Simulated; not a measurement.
# Al(100) + 2 layers Cr(100) / 4.0 Å vacuum / Al(100): current against voltage

What do a few layers of another metal do to the tunnel current? Case: Al(100) + 2 layers Cr(100) / 4.0 Å vacuum / Al(100).

Main program and level: unnamed code; plane-wave DFT, PBE, PAW files; density and current solved under bias between two reservoirs (Landauer), atoms on ideal sites; PAW set soft_1.

**1. Set-up**

The cell holds 26 atoms: 24 Al and 2 Cr. Its edges and angles: a = 2.862 Å, b = 2.862 Å, c = 65.735 Å, α = 90.0°, β = 90.0°, γ = 90.0°. It derives from Al and Cr. Regions: left lead, 14 atoms (12 Al and 2 Cr); right lead, 12 atoms (12 Al). Vacuum lies along c.

**2. The bias sweep**

The density is solved on a 7×7 mesh with one point along the slab's normal, since vacuum closes the cell; the transmission takes a finer 14×14 mesh, because tunnelling weighs small parts of the zone. The current is taken at 300 K, and the energy step of 0.036 eV resolves that Fermi function; the density is filled with the wider smearing of 0.1 eV, which the coarser mesh needs. The outer part of each lead acts as a reservoir. Both signs of the bias are run because the two electrodes differ.

The input, input.yaml:

```yaml
crystal:
  lattice:
    - [2.862347037, 0.0, 0.0]
    - [0.0, 2.862347037, 0.0]
    - [0.0, 0.0, 65.7352830134]
  atoms:
    - { symbol: Al, position: [0.0, 0.0, 0.1064877137] }
    - { symbol: Al, position: [0.5, 0.5, 0.1372776474] }
    - { symbol: Al, position: [0.0, 0.0, 0.168067581] }
    - { symbol: Al, position: [0.5, 0.5, 0.1988575146] }
    - { symbol: Al, position: [0.0, 0.0, 0.2296474482] }
    - { symbol: Al, position: [0.5, 0.5, 0.2604373818] }
    - { symbol: Al, position: [0.0, 0.0, 0.2912273154] }
    - { symbol: Al, position: [0.5, 0.5, 0.322017249] }
    - { symbol: Al, position: [0.0, 0.0, 0.3528071826] }
    - { symbol: Al, position: [0.5, 0.5, 0.3835971163] }
    - { symbol: Al, position: [0.0, 0.0, 0.4143870499] }
    - { symbol: Al, position: [0.5, 0.5, 0.4451769835] }
    - { symbol: Cr, position: [0.0, 0.0, 0.4717055983] }
    - { symbol: Cr, position: [0.5, 0.5, 0.4939728944] }
    - { symbol: Al, position: [0.5, 0.5, 0.5548230165] }
    - { symbol: Al, position: [0.0, 0.0, 0.5856129501] }
    - { symbol: Al, position: [0.5, 0.5, 0.6164028837] }
    - { symbol: Al, position: [0.0, 0.0, 0.6471928174] }
    - { symbol: Al, position: [0.5, 0.5, 0.677982751] }
    - { symbol: Al, position: [0.0, 0.0, 0.7087726846] }
    - { symbol: Al, position: [0.5, 0.5, 0.7395626182] }
    - { symbol: Al, position: [0.0, 0.0, 0.7703525518] }
    - { symbol: Al, position: [0.5, 0.5, 0.8011424854] }
    - { symbol: Al, position: [0.0, 0.0, 0.831932419] }
    - { symbol: Al, position: [0.5, 0.5, 0.8627223526] }
    - { symbol: Al, position: [0.0, 0.0, 0.8935122863] }
kpoints:
  mp_grid: { grid: [7, 7, 1] }
hamiltonian:
  xc: pbe
  pseudopotentials: { kind: paw, paw: { folder: soft_1 } }
scf:
  occupations: { method: fermi_dirac, width: 0.1 }
  max_iter: 80
output:
  current_voltage:
    leads: [[5, 7], [19, 21]]
    bias: [0.5, -0.5, 1.0, -1.0]
    kmesh: [14, 14]
    de: 0.036
    electrode_ends: [13, 14]
  write_potential: true
  write_density: true
  volumetric_format: npy
  elf: true
```

Run with:

```sh
$ dft run input.yaml --threads 4 --pin off --max-ram 15360MiB --backend cpu --events-out ev --progress --plain --runs-dir out
```

Numbers of over 12 decimals in the logs are rounded to 6 here.

Output:

```text
Engine: dft, x86_64-unknown-linux-gnu
Pseudopotentials: kind: paw
Pseudopotential: Al, paw, valence charge 3, recommended cutoff 420 eV (normal), soft_1/Al.paw
Pseudopotential: Cr, paw, valence charge 14, recommended cutoff 420 eV (normal), soft_1/Cr.paw
Functional definition: PBE
  parameter kappa = 0.804
  parameter beta = 0.066725
  exchange = pbe_x(kappa = kappa, mu = beta*pi^2/3)
  correlation = pbe_c(beta = beta)
Crystal: 26 atoms, lattice volume = 538.571 Å³
Basis set: ecut = 420 eV, 10535 PW (Γ)
Bands: 76, of which v1, the nominal top of the filled ones, is band 50 counted from 1 (49 counted from 0)
Symmetry: 8 space group operations
Space group: P4mm (ITA 99), of the structure as read, at distance tolerance 8.1e-5 Å
k-points: 10 of 49
Non-local potential: Al, projectors of the file, l = 0: 2, l = 1: 2, l = 2: 1
Non-local potential: Cr, projectors of the file, l = 0: 3, l = 1: 2, l = 2: 3, l = 3: 1
PAW form: soft (Blöchl's): semilocal exchange-correlation on the pseudo side does not see the compensation charge
PAW one-centre angular grid: Al, 110 points (default); XC on 64 Gauss nodes
PAW one-centre angular grid: Cr, 590 points (default); XC on 64 Gauss nodes
Initial wavefunctions: pseudopotential atomic-orbital guess
Functional: x = pbe(κ = 0.804, μ = 0.219515), c = pbe(β = 0.066725)
SCF iter   1: F=—  HF=-19660.527436 eV  |F-HF|=—  |Δ(HF+E_count)|=         —  Δρ=9.33e-2  dr2=4.44e2  ethr=3.10e-3  ⟨swp⟩=10.0  Hψ=4210  notcnv=0  defer=6
preconditioner: auto → LDOS  [metal: Δε(μ)=0.011 eV  Ē_g=6.366 eV  σ=0.100 eV  W_gap=0.03  n_scr=42 (ndim 8)  ℏωp=14.7 eV  f_vac=0.146  D(μ)=11.40/eV (n_scr^D=40)  β→1.0]
SCF iter   2: F=—  HF=-19682.368019 eV  |F-HF|=—  |Δ(HF+E_count)|=    2.18e1  Δρ=2.17e-1  dr2=1.19e3  ethr=3.10e-3  ⟨swp⟩=7.9  Hψ=2949  notcnv=0  defer=46  recentre
SCF iter   3: F=—  HF=-19657.223002 eV  |F-HF|=—  |Δ(HF+E_count)|=    2.51e1  Δρ=8.65e-2  dr2=3.79e2  ethr=3.10e-3  ⟨swp⟩=8.1  Hψ=3105  notcnv=0  defer=51
SCF iter   4: F=—  HF=-19653.097995 eV  |F-HF|=—  |Δ(HF+E_count)|=    4.13e0  Δρ=2.42e-2  dr2=1.26e1  ethr=3.10e-3  ⟨swp⟩=6.1  Hψ=2146  notcnv=0  defer=44
SCF iter   5: F=—  HF=-19652.922647 eV  |F-HF|=—  |Δ(HF+E_count)|=   1.75e-1  Δρ=2.41e-2  dr2=2.54e1  ethr=3.10e-3  ⟨swp⟩=2.9  Hψ=1201  notcnv=0  defer=42
SCF iter   6: F=—  HF=-19654.447882 eV  |F-HF|=—  |Δ(HF+E_count)|=    1.53e0  Δρ=7.16e-2  dr2=1.52e2  ethr=3.10e-3  ⟨swp⟩=4.3  Hψ=1325  notcnv=0  defer=45  recentre
SCF iter   7: F=—  HF=-19652.797023 eV  |F-HF|=—  |Δ(HF+E_count)|=    1.65e0  Δρ=1.78e-2  dr2=1.40e1  ethr=3.10e-3  ⟨swp⟩=2.9  Hψ=1098  notcnv=0  defer=44
SCF iter   8: F=—  HF=-19652.735014 eV  |F-HF|=—  |Δ(HF+E_count)|=   6.20e-2  Δρ=5.29e-3  dr2=9.93e-1  ethr=3.10e-3  ⟨swp⟩=1.9  Hψ=807  notcnv=0  defer=43
SCF iter   9: F=—  HF=-19652.733387 eV  |F-HF|=—  |Δ(HF+E_count)|=   1.63e-3  Δρ=1.93e-3  dr2=2.24e-1  ethr=9.93e-4  ⟨swp⟩=1.5  Hψ=746  notcnv=0  defer=47
SCF iter  10: F=—  HF=-19652.731094 eV  |F-HF|=—  |Δ(HF+E_count)|=   2.29e-3  Δρ=1.08e-3  dr2=7.41e-2  ethr=2.24e-4  ⟨swp⟩=1.8  Hψ=853  notcnv=0  defer=47
SCF iter  11: F=—  HF=-19652.730819 eV  |F-HF|=—  |Δ(HF+E_count)|=   2.75e-4  Δρ=2.41e-4  dr2=4.34e-4  ethr=7.41e-5  ⟨swp⟩=1.6  Hψ=794  notcnv=0  defer=47
SCF iter  12: F=—  HF=-19652.730814 eV  |F-HF|=—  |Δ(HF+E_count)|=   5.65e-6  Δρ=7.21e-5  dr2=5.07e-4  ethr=4.34e-7  ⟨swp⟩=2.3  Hψ=1073  notcnv=0  defer=47
SCF iter  13: F=—  HF=-19652.730818 eV  |F-HF|=—  |Δ(HF+E_count)|=   4.74e-6  Δρ=4.69e-5  dr2=1.80e-4  ethr=4.34e-7  ⟨swp⟩=1.0  Hψ=713  notcnv=0  defer=47
SCF iter  14: F=—  HF=-19652.730830 eV  |F-HF|=—  |Δ(HF+E_count)|=   1.22e-5  Δρ=1.72e-5  dr2=1.40e-5  ethr=1.80e-7  ⟨swp⟩=1.1  Hψ=714  notcnv=0  defer=47
SCF iter  15: F=—  HF=-19652.730780 eV  |F-HF|=—  |Δ(HF+E_count)|=   5.09e-5  Δρ=1.24e-5  dr2=1.27e-6  ethr=1.40e-8  ⟨swp⟩=2.0  Hψ=1086  notcnv=0  defer=47
SCF iter  16: F=—  HF=-19652.730779 eV  |F-HF|=—  |Δ(HF+E_count)|=   1.31e-7  Δρ=4.32e-6  dr2=1.41e-7  ethr=1.27e-9  ⟨swp⟩=2.1  Hψ=903  notcnv=0  defer=47
SCF iter  17: F=—  HF=-19652.730779 eV  |F-HF|=—  |Δ(HF+E_count)|=   8.54e-9  Δρ=5.86e-6  dr2=1.86e-7  ethr=1.00e-10  ⟨swp⟩=23.1  Hψ=4112  notcnv=0
SCF iter  18: F=-19652.730779 eV  HF=-19652.730779 eV  |F-HF|=1.38e-8  |Δ(HF+E_count)|=   2.95e-8  Δρ=1.33e-6  dr2=1.46e-8  ethr=1.00e-10  ⟨swp⟩=1.7  Hψ=1935  notcnv=0
SCF 1 converged in 18 iterations: F = -19652.730779 eV  dr2 = 1.46e-8
  greatest PAW one-centre occupation: 1.000 electrons in one spin orbital (limit 2), on the Cr atom at site 12 (counted from 0), in its partial waves of l = 0
bias +0 V, iteration  1: dr2 4.05e-2 eV, mean Fermi level 5.7783 eV
bias +0 V, iteration  2: dr2 1.21e-3 eV, mean Fermi level 5.7744 eV
bias +0 V, iteration  3: dr2 3.34e-4 eV, mean Fermi level 5.7736 eV
bias +0 V, iteration  4: dr2 1.93e-5 eV, mean Fermi level 5.7732 eV
bias +0 V, iteration  5: dr2 4.78e-6 eV, mean Fermi level 5.7731 eV
bias +0 V, iteration  6: dr2 2.38e-7 eV, mean Fermi level 5.7730 eV
bias +0 V, iteration  7: dr2 1.11e-8 eV, mean Fermi level 5.7730 eV
bias +0.5 V, iteration  1: dr2 9.82e1 eV, mean Fermi level 5.7049 eV
bias +0.5 V, iteration  2: dr2 1.88e1 eV, mean Fermi level 5.7406 eV
bias +0.5 V, iteration  3: dr2 2.38e-2 eV, mean Fermi level 5.7697 eV
bias +0.5 V, iteration  4: dr2 1.43e-3 eV, mean Fermi level 5.7708 eV
bias +0.5 V, iteration  5: dr2 1.86e-3 eV, mean Fermi level 5.7700 eV
bias +0.5 V, iteration  6: dr2 4.83e-4 eV, mean Fermi level 5.7706 eV
bias +0.5 V, iteration  7: dr2 2.74e-6 eV, mean Fermi level 5.7711 eV
bias +0.5 V, iteration  8: dr2 7.28e-6 eV, mean Fermi level 5.7712 eV
bias +0.5 V, iteration  9: dr2 2.79e-6 eV, mean Fermi level 5.7712 eV
bias +0.5 V, iteration 10: dr2 1.42e-7 eV, mean Fermi level 5.7712 eV
bias +0.5 V, iteration 11: dr2 7.49e-9 eV, mean Fermi level 5.7712 eV
bias -0.5 V, iteration  1: dr2 1.05e0 eV, mean Fermi level 5.7874 eV
bias -0.5 V, iteration  2: dr2 9.54e-2 eV, mean Fermi level 5.7828 eV
bias -0.5 V, iteration  3: dr2 8.92e-3 eV, mean Fermi level 5.7817 eV
bias -0.5 V, iteration  4: dr2 2.75e-4 eV, mean Fermi level 5.7812 eV
bias -0.5 V, iteration  5: dr2 1.19e-3 eV, mean Fermi level 5.7803 eV
bias -0.5 V, iteration  6: dr2 6.27e-5 eV, mean Fermi level 5.7807 eV
[...]
bias -1 V, iteration  4: dr2 9.38e-2 eV, mean Fermi level 5.7771 eV
bias -1 V, iteration  5: dr2 5.02e-4 eV, mean Fermi level 5.7822 eV
bias -1 V, iteration  6: dr2 3.86e-4 eV, mean Fermi level 5.7825 eV
bias -1 V, iteration  7: dr2 1.31e-5 eV, mean Fermi level 5.7827 eV
bias -1 V, iteration  8: dr2 2.18e-5 eV, mean Fermi level 5.7828 eV
bias -1 V, iteration  9: dr2 3.30e-6 eV, mean Fermi level 5.7828 eV
bias -1 V, iteration 10: dr2 3.20e-7 eV, mean Fermi level 5.7828 eV
bias -1 V, iteration 11: dr2 8.23e-9 eV, mean Fermi level 5.7828 eV
transmission: 128 of 1224 steps passed
transmission: 248 of 1224 steps passed
[...]
transmission: 1224 of 1224 steps passed
WARN: The output density's exchange-correlation potential varies sharply where the density is thin. Do not read a vacuum level from v_tot or v_xc, or from such a field of the output density. On a cell that repeats whose density bears no net charge and no dipole along the vacuum's axis use v_es (v_loc + v_h of the components); under efield.dipole_correction with no amplitude use v_es + v_field, which holds any externa [...]
SCF converged after 18 iterations
Free energy (F): -19652.730779 eV
Harris-Foulkes:  -19652.730779 eV  (|F-HF|=1.38e-8)
Internal energy: -19652.260424 eV  (E = F + TS)
E sigma→0 (E₀):  -19652.495601 eV
Entropy (-TS):   -0.470356 eV (-18.091 meV/atom)
Fermi energy:    5.784924 eV
--- Per-component energies (eV) ---
  E_band       = -551.232332
  E_kinetic    = 1131.981227
  E_local      = -118311.332374  (includes V_loc(G=0)·N_el)
  E_nonlocal   = 327.639817
  E_hartree    = 58955.709566
  E_xc         = -1127.819587
  E_vxc        = -983.665369  (∫ρ·V_xc dr)
  E_paw        = -13704.848110  (= ΣΔE_a)
  E_vpaw       = -627.250761  (= ΣTr[D̂ρ^β])
  E_aug_tail   = 0.001564  (compensation charges beyond the density's cutoff)
  E_ewald      = 53076.407474
  E_smearing   = -0.470356  (= −TS)
  E_closure    = -0.000000  (closes the sum)
  Σ components = -19652.730779   (vs F -19652.730779, Δ=0.00e0)
--- Band table (eV; the first three rows and the last of 10) ---
  k-point 0: bands = [... 46 lower, 7.0600, 7.0600, 7.7478, 7.8619, 8.0619, 8.7649, 9.2236, 9.6329, ... 22 higher]
  k-point 1: bands = [... 46 lower, 7.0287, 7.3251, 7.3899, 7.4012, 7.5911, 7.6089, 7.6151, 7.7512, ... 22 higher]
  k-point 2: bands = [... 46 lower, 4.9991, 5.3477, 5.3517, 5.4013, 5.4389, 5.5883, 5.8836, 6.2659, ... 22 higher]
  k-point 9: bands = [... 46 lower, 5.1106, 5.2087, 5.3059, 5.3183, 5.6398, 5.6420, 5.7332, 5.8157, ... 22 higher]
--- Current–voltage curve ---
  leads      : [5, 7] from 7.00 to 29.26 and [19, 21] from 36.47 to 58.74 Å, reservoirs outside 21.17 and 44.57
  electrodes : end at 32.47 and 36.47 Å
  density    : 130 bands, filled at a thermal energy of 1.000e-1 eV; current at 300 K
  bias (V)   current (A)   every other point   every other energy   edges, levels   drop (V)   electrons moved   misfit (meV)   iterations
        +0      0.0000e0            0.0000e0             0.0000e0        0.0000e0     +0.000            0.00e0           51.3   7
      +0.5     4.8258e-6           4.6020e-6            4.8092e-6       1.6266e-9     +0.454           4.78e-3           59.3   11
      -0.5    -3.8326e-6          -3.9127e-6           -3.8611e-6      1.4175e-10     -0.471          -5.98e-3           43.4   10
        +1     1.0123e-5           1.0773e-5            1.0155e-5       2.6437e-9     +0.899           7.59e-3           62.2   10
        -1    -6.8374e-6          -6.4880e-6           -6.8724e-6       1.9183e-9     -0.939          -5.73e-3           39.8   11
  At 0 V the conductance is 9.2945e-6 S, 1.1344e14 S/m².
```

It took 5.7 min on 4 threads of AMD EPYC 7R13 (Zen 3), shared host; peak memory 2.1 GiB; 21 min of CPU time.

This run has no spin polarisation, although Cr can carry a moment.

Numbers from this step:

```yaml
free_energy: -19652.7308 eV
energy_at_zero_smearing: -19652.4956 eV
fermi_energy: 5.785 eV
conductance_at_0_v: 1.13e14 S/m²
conductance_at_0_v_per_cell: 0.1200 G₀
current_at_0p5_v: 4.83e-6 A
voltage_drop_at_0p5_v: 0.4535 V
current_at_minus_0p5_v: -3.83e-6 A
voltage_drop_at_minus_0p5_v: -0.4709 V
current_at_1_v: 1.01e-5 A
voltage_drop_at_1_v: 0.8994 V
current_at_minus_1_v: -6.84e-6 A
voltage_drop_at_minus_1_v: -0.9391 V
cell_area: 8.193 Å²
i_v_at_the_lowest_positive_bias_per_cell: 0.1246 G₀
```

Cell area 8.193 Å². Current through one cell, I against bias:

```csv
bias (V),"current through one cell, I (μA)"
-1.000,-6.84
-0.500,-3.83
0.000,0
0.500,4.83
1.000,10.1
```

Curves for up to five of the biases; the window between the two Fermi levels is ±V/2. Transmission per spin, zone mean against energy, zero at the mean Fermi level; read off at these points:

```csv
energy (eV),0 V,0.5 V,-0.5 V,1 V,-1 V
-0.792,-,-,-,0.104,0.0440
-0.720,-,-,-,0.113,0.0602
-0.648,-,-,-,0.138,0.118
-0.540,-,0.108,0.141,0.119,0.108
-0.468,-,0.126,0.107,0.103,0.0898
-0.396,-,0.106,0.120,0.108,0.102
-0.324,-,0.104,0.106,0.118,0.0991
-0.252,0.133,0.104,0.0878,0.181,0.0826
-0.180,0.142,0.151,0.133,0.112,0.0647
-0.144,0.136,0.174,0.137,0.111,0.0647
-0.072,0.104,0.149,0.0970,0.146,0.0875
0.000,0.126,0.140,0.0935,0.155,0.109
0.036,0.130,0.0851,0.141,0.142,0.0895
0.072,0.0907,0.0907,0.0893,0.143,0.0713
0.144,0.0636,0.106,0.0761,0.159,0.0935
0.216,0.0889,0.0840,0.0739,0.131,0.0783
0.252,0.0798,0.0920,0.0817,0.112,0.0898
0.324,-,0.110,0.0928,0.120,0.0743
0.396,-,0.129,0.0942,0.111,0.0778
0.468,-,0.130,0.0787,0.110,0.0889
0.540,-,0.121,0.103,0.141,0.112
0.648,-,-,-,0.130,0.166
0.720,-,-,-,0.141,0.201
0.792,-,-,-,0.139,0.203
```

Table of open channels of the leads at 0 V, zone mean by energy, zero at the Fermi level:

```csv
energy (eV),channels left,channels right
-0.288,1.62,1.62
-0.252,1.54,1.54
-0.216,1.56,1.56
-0.180,1.56,1.56
-0.144,1.60,1.60
-0.108,1.62,1.62
-0.072,1.66,1.66
-0.036,1.60,1.60
0.000,1.70,1.70
0.036,1.58,1.58
0.072,1.62,1.62
0.108,1.70,1.70
0.144,1.68,1.68
0.180,1.67,1.67
0.216,1.71,1.71
0.252,1.63,1.63
0.288,1.63,1.63
```

Hartree potential energy less that at 0 V, planar mean against z:

```csv
z (Å),0.5 V (eV),-0.5 V (eV),1 V (eV),-1 V (eV)
0,-0.0208,-0.00938,-0.0305,-0.0229
5,0.224,-0.235,0.450,-0.480
10,0.250,-0.241,0.499,-0.488
15,0.240,-0.240,0.479,-0.484
20,0.230,-0.225,0.456,-0.453
25,0.226,-0.230,0.444,-0.464
30,0.191,-0.208,0.374,-0.418
35,-0.168,0.216,-0.370,0.468
40,-0.211,0.231,-0.424,0.466
45,-0.226,0.245,-0.446,0.484
50,-0.244,0.251,-0.474,0.495
55,-0.250,0.257,-0.491,0.511
60,-0.257,0.254,-0.500,0.507
65,-0.0576,0.0268,-0.103,0.0503
```

Valence density in the ca plane at fractional y = 0.000, with atoms of Al and Cr within 0.2 Å of it. It is the smooth field of the valence electrons, not physical close to the nuclei.

Ten steps, logarithmic in the rise over the least value, from '0' (0 e/Å³) to '9' (18 e/Å³), each cell a mean:
```
11000111001110001111112689731100000000000111
11111111111111111111112356421100000000001111
11111111111111111111111222221110000000011111
11111111111111111111111111111110000000111111
11111111111111111111111112211110000000111111
11111111111111111111111244321110000000011111
11101111111111001111112578621100000000000111
11000111001110001111112699731100000000000111
```
Columns run along c (16.0 Å, from fractional 0.34 to 0.58 of the cell), rows up along a (2.9 Å). Atoms in or near the plane, at fractional coordinates: Al at (0.35, 0.00), Al at (0.41, 0.00), Cr at (0.47, 0.00).

Electrostatic potential energy in the ca plane at fractional y = 0.000, with atoms of Al and Cr within 0.2 Å of it. With pseudopotentials it is smooth inside the atoms' cores, unlike the true potential.

Ten even steps from '0' (-22 eV) to '9' (10 eV), each cell a mean:
```
74587368999745873689985000048999999999999974
85343578888863434789987300278999999999999886
88656788888886567888888765788899999999988888
88888888888888888888888888898889999999888888
88777888888887778888888877888889999999888888
87444688888875446888888522478999999999988887
74465478998854653689986100058999999999999885
73798368999746993689984001038999999999999974
```
Columns run along c (16.0 Å, from fractional 0.34 to 0.58 of the cell; values clipped at the 3rd and 97th percentile), rows up along a (2.9 Å). Atoms in or near the plane, at fractional coordinates: Al at (0.35, 0.00), Al at (0.41, 0.00), Cr at (0.47, 0.00).

ELF in the ca plane at fractional y = 0.000, with atoms of Al and Cr within 0.2 Å of it. It is the smooth field of the valence electrons, not physical close to the nuclei.

Values, 5 rows by 16 columns, each cell a mean:
```
0.42 0.17 0.47 0.30 0.44 0.15 0.47 0.32 0.36 0.52 0.37 0.36 0.10 0.17 0.30 0.46
0.60 0.59 0.57 0.52 0.60 0.58 0.54 0.55 0.28 0.23 0.42 0.27 0.12 0.39 0.60 0.58
0.60 0.62 0.59 0.60 0.59 0.62 0.54 0.63 0.44 0.36 0.41 0.24 0.13 0.47 0.70 0.60
0.57 0.46 0.55 0.44 0.58 0.45 0.53 0.48 0.26 0.26 0.42 0.30 0.11 0.31 0.50 0.56
0.35 0.19 0.43 0.26 0.37 0.18 0.43 0.27 0.41 0.61 0.34 0.38 0.10 0.13 0.24 0.41
```
Columns run along c (16.0 Å, from fractional 0.34 to 0.58 of the cell), rows up along a (2.9 Å). Atoms in or near the plane, at fractional coordinates: Al at (0.35, 0.00), Al at (0.41, 0.00), Cr at (0.47, 0.00).

The biased cycles converged, and the potential of a lead differs from one period to the next by at most 62 meV, more than the few hundredths of an eV wanted.

By hand: at 1 V the transmission averages 0.131 per spin between −V/2 and V/2, so I ≈ G0 T V = 7.748×10⁻⁵ S × 0.131 × 1 V = 1.0e-5 A, against 1.0e-5 A from the program's sum.

**3. Differences of the sweep**

This step: plane-wave DFT, PBE, PAW files; density and current solved under bias between two reservoirs (Landauer), differences of the sweep; PAW set soft_1.

The dI/dV by differences by bias:

```csv
bias (V),dI/dV by differences (G0 a cell)
-0.750,0.0776
-0.250,0.0989
0.250,0.125
0.750,0.137
```

Rectification, by row:

```csv
|V| (V),I(+V) / |I(-V)|
0.5,1.259
1,1.481
```

**4. What came out**

```yaml
conductance_at_0_v: 1.1e14 S/m²
current_density_at_minus_1_v: -8.35e13 A/m²
current_density_at_minus_0p5_v: -4.68e13 A/m²
current_density_at_0p5_v: 5.89e13 A/m²
current_density_at_1_v: 1.24e14 A/m²
voltage_drop_at_1_v: 0.899 V
```

The junction passes 1.2e14 A/m² at 1 V and has a conductance of 1.1e14 S/m² at 0 V. With 0.12 G0 per surface cell the junction lies between tunnelling and contact. 89.9 % of the bias falls between the cuts in the two leads at 1 V, the rest at the reservoirs. From 0.5 to 1 V in size, I/V changes by a factor of 1.0 on the positive branch (near linear) and 0.89 on the negative one (near linear). At ±1 V the current is 1.5 times larger when the lower lead has the higher Fermi level, and the half mesh gives the same sense (1.7). The leads' potential fails to repeat by up to 62 meV, more than the few hundredths of an eV wanted. On every other k-point the current differs by up to 6.4 % (at 1 V), a sign, though no proof, that the mesh serves. The runs have no spin polarisation, although Cr can order magnetically, which would change the channels. Cr(100) is compressed by 0.75 % in plane to fit Al(100), at its own atomic volume.

[Logs are printed without paths, hosts, clocks, repeated set-up lines and the standing remarks that a program may print on its own settings, such as how far it seeks lower states.]

[Hosts, paths, dates, database ids (printed as entryN), source tags and the programs' standing remarks are cut or masked in the printed files.]
